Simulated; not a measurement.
Entries from a set of simulations; values are calculated unless marked as measured.

```
Stack of Ti2CO2 MXene under Ti2NCl2 MXene, unshifted in a perpendicular field
1.0
     3.09872    0.00000    0.00000
    -1.54936    2.68357    0.00000
     0.00000    0.00000   30.71684
O Ti C Cl N
2 4 1 2 1
Direct
  0.33333 0.66667 0.29300
  0.66667 0.33333 0.43347
  0.66667 0.33333 0.32089
  0.33333 0.66667 0.40501
  0.66667 0.33333 0.58306
  0.33333 0.66667 0.65158
  0.00000 0.00000 0.36316
  0.33333 0.66667 0.52814
  0.66667 0.33333 0.70700
  0.00000 0.00000 0.61741
# method: plane-wave DFT, r2SCAN-D4, built-in PAW (and 1 further level or step)
# program: unnamed code
# settings of one run: cutoff 500 eV, 18×18×1 k-mesh, smearing width 0.02585 eV, 2 layers, stack of Ti2CO2 MXene under Ti2NCl2 MXene, unshifted
# cost: 9 runs, 17 min in all on 4 threads of Intel Xeon Platinum 8259CL at 2.50GHz (Skylake/Cascade Lake), shared host (the runs of this entry)
# notes: The program’s warnings: xc potential rough in thin density. There is no gap over 0.03 eV, with or without the field. The first relaxation ran with spin and lost its moment, and the later runs have none; other magnetic states were not tried. The MXene’s terminations sit over the metal atoms of its far layer; the site over carbon or nitrogen, which some compounds prefer, was not run.
# gap without field: none
# work function, upper face: 4.09 eV
# step between the vacuum levels: -1.09 eV
# equivalent conductor thickness, atoms held: 13.9 Å
```

[Logs are printed without paths, hosts, clocks, repeated set-up lines and the standing remarks that a program may print on its own settings, such as how far it seeks lower states.]

[Hosts, paths, dates, database ids (printed as entryN), source tags and the programs' standing remarks are cut or masked in the printed files.]

[Maps of the electrostatic potential energy from the program leave out the sawtooth potential of an applied field or a dipole correction, so their vacuum need not be flat; planar profiles and work functions include it.]
